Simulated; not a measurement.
Computed results, one entry a study.

**C(111) slab, H on the bottom face (117 atoms): geometry optimisation**

The cell holds 117 atoms: 108 C and 9 H. Cell: a = 7.567 Å, b = 7.567 Å, c = 23.902 Å, α = 90.0°, β = 90.0°, γ = 120.0°. It derives from C (diamond-structure). diamond-structure C (a = 3.567 A), (111) slab of 12 atomic planes, 3 x 3 surface cells, H on the broken bonds of the bottom face, 12 A of vacuum; displaced by a Gaussian of 0.02 A; then relaxed. Regions: slab, 108 atoms (108 C); hydrogen, 9 atoms (9 H). Vacuum lies along c.

| Quantity | Value |
| --- | --- |
| method | Kohn-Sham DFT, PBE+D3(BJ), PAW (set soft_2), plane waves |
| program | unnamed code |
| settings of one run | cutoff 420 eV, 2×2×1 k-mesh, Gaussian occupations, smearing width 0.05 eV, threads 4, repeats 1×1×1 |
| cost | 3 runs, 9.6 min in all on 4 threads of Arm Neoverse V2, shared host (the runs of this entry) |
| notes | The program’s warnings: slots ram shed and xc potential rough in thin density. Levels near the Fermi energy are neither full nor empty under the smearing, so no gap is quoted. The main run has no spin polarisation, so any moments at edges, vacancies or dangling bonds can’t form in it. The electron count is odd and the run has no spin polarisation. |
| energy change in the relaxation | -53 meV/atom |
| r.m.s. displacement | 0.058 Å |
| largest displacement | 0.15 Å |
| free energy per atom | -232.7651 eV/atom |
| r.m.s. force component | 0.4048 eV/Å |
| wall time of the 3 DFT runs | 9.6 min |

Relaxation lowers the energy by 53.0 meV/atom and moves atoms by 0.058 Å r.m.s.; the r.m.s. force component goes from 1.3 to 0.40 eV/Å, held atoms included. By the final cutoffs no bond was broken or made. First to last step the energy falls by 6.201 eV; the largest move, 0.15 Å, is that of C23, with 3 other atoms within 2 % of it.

[Hosts, paths, dates, database ids (printed as entryN), source tags and the programs' standing remarks are cut or masked in the printed files.]
